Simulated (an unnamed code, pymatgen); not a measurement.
# What does Ca2Zn2As2O look like in a diffractometer?

Space group I4/mmm (no. 139), a = 4.2685 Å, c = 14.6793 Å.

| site | atom | x | y | z |
| --- | --- | --- | --- | --- |
| 4e | As | 0 | 0 | 0.1276 |
| 4c | Zn | 0 | 1/2 | 0 |
| 4e | Ca | 0 | 0 | 0.3396 |
| 2b | O | 1/2 | 1/2 | 0 |

The structure is made up (other elements in a known structure type) and was relaxed with DFT (PBE) in that symmetry; it need not be stable.

Q: Which lines appear with Cu Kα1 X-rays, λ = 1.54056 Å between 0° and 80°, and how strong are they (lines of intensity 2 or more; no thermal factor)?

| 2θ (°) | d (Å) | I | hkl |
| --- | --- | --- | --- |
| 12.048 | 7.3397 | 52.4 | 002 |
| 21.664 | 4.0987 | 7.5 | 101 |
| 27.711 | 3.2166 | 4.8 | 103 |
| 29.571 | 3.0183 | 12.2 | 110 |
| 32.036 | 2.7915 | 42.2 | 112 |
| 36.703 | 2.4466 | 17.0 | 006 |
| 37.137 | 2.4189 | 20.6 | 105 |
| 38.590 | 2.3311 | 100.0 | 114 |
| 42.313 | 2.1343 | 54.0 | 200 |
| 44.155 | 2.0494 | 8.4 | 202 |
| 48.022 | 1.8930 | 2.3 | 211 |
| 49.643 | 1.8349 | 9.2 | 008 |
| 57.232 | 1.6083 | 17.0 | 206 |
| 57.542 | 1.6004 | 10.6 | 215 |
| 60.738 | 1.5236 | 5.4 | 109 |
| 61.382 | 1.5091 | 16.8 | 220 |
| 62.810 | 1.4782 | 2.7 | 222 |
| 67.230 | 1.3914 | 14.2 | 208 |
| 70.933 | 1.3276 | 7.8 | 312 |
| 71.395 | 1.3201 | 6.4 | 1 1 10 |
| 73.697 | 1.2844 | 7.5 | 226 |
| 73.969 | 1.2804 | 2.4 | 305 |
| 74.423 | 1.2737 | 2.7 | 1 0 11 |
| 74.894 | 1.2668 | 26.8 | 314 |
| 76.804 | 1.2400 | 5.4 | 219 |

The strongest lines are 114 at 38.59°, 200 at 42.31° and 002 at 12.05°. These are simulated lines (pymatgen; kinematic powder X-ray diffraction, neutral independent atoms without anomalous dispersion, Lorentz-polarisation factor of an unpolarised beam without monochromator).

Intensity goes as |F|² × multiplicity × Lorentz-polarisation factor, with F = Σ f exp(−B s²) × Σ exp 2πi(hx + ky + lz) over the elements, s = sin θ/λ (f in electrons):

| hkl | s (Å⁻¹) | As: f·T × phase sum | Zn: f·T × phase sum | Ca: f·T × phase sum | O: f·T × phase sum | abs F | m | LP | I |
| --- | --- | --- | --- | --- | --- | --- | --- | --- | --- |
| 114 | 0.214 | 25.69 × (-3.99) | 23.77 × (-4.00) | 13.87 × (-2.52) | 5.38 × (2.00) | 221.7 | 8 | 15.6 | 100.0 |
| 105 | 0.207 | 25.99 × (-2.58) | 24.06 × (0.00) | 14.09 × (-1.29) | 5.51 × (-2.00) | 96.4 | 8 | 17.0 | 20.5 |
| 110 | 0.166 | 27.64 × (4.00) | 25.56 × (-4.00) | 15.28 × (4.00) | 6.21 × (2.00) | 81.9 | 4 | 27.9 | 12.2 |

For 114, |F| is 84 % of what all atoms in phase would give; for 110 it is 29 %.

Predict the lines for neutrons of λ = 1.909 Å, 0° to 80° (all lines), with isotropic B of 0.4 Å² (As), 0.47 Å² (Zn), 0.54 Å² (Ca) and 0.57 Å² (O).

```tsv
2θ (°)	d (Å)	I	hkl
14.945	7.3397	57.0	002
26.933	4.0987	1.2	101
30.151	3.6698	0.3	004
34.524	3.2166	10.8	103
36.871	3.0183	35.4	110
39.989	2.7915	21.3	112
45.926	2.4466	31.1	006
46.481	2.4189	48.2	105
48.342	2.3311	90.9	114
53.132	2.1343	100.0	200
55.518	2.0494	18.9	202
60.293	1.9006	2.4	116
60.560	1.8930	0.5	211
60.945	1.8822	0.4	107
62.311	1.8449	0.4	204
62.690	1.8349	19.3	008
64.921	1.7784	7.2	213
72.809	1.6083	58.2	206
73.228	1.6004	45.8	215
75.001	1.5679	2.3	118
77.581	1.5236	8.4	109
78.466	1.5091	54.8	220
```

The strongest lines are 200 at 53.13°, 114 at 48.34° and 206 at 72.81°. These are simulated lines (pymatgen; kinematic powder neutron diffraction, constant wavelength, bound coherent scattering lengths of natural elements, Lorentz factor 1/(sin² θ cos θ), nuclear scattering alone).

Scattering powers: As Z = 33, b = 6.58 fm, Zn Z = 30, b = 5.68 fm, Ca Z = 20, b = 4.7 fm and O Z = 8, b = 5.803 fm.

Among the lines of one family that both lists hold, without thermal factors and against the in-phase sum, |F| of 110 gains most on going from X-rays to neutrons (I = 12.2 with X-rays, 35.4 with neutrons) and that of 114 loses most (100.0 and 90.9); the two scales and wavelengths differ, so compare d, not 2θ.

Measured cost of the runs behind these results (Ca2Zn2As2O), all on 4 threads of Arm Neoverse V1, shared host:

| program | run | level | atoms | k-mesh | cutoff | wall time |
| --- | --- | --- | --- | --- | --- | --- |
| pymatgen | X-ray powder pattern | – | – | – | – | 1.3 s |
| pymatgen | neutron powder pattern | – | – | – | – | 1.3 s |
| unnamed code | cell relaxation | PBE | 7 | 9×9×9 | 420 eV | 65 s |

[Logs are printed without paths, hosts, clocks, repeated set-up lines and the standing remarks that a program may print on its own settings, such as how far it seeks lower states.]

[A formula made up here can match a known compound.]
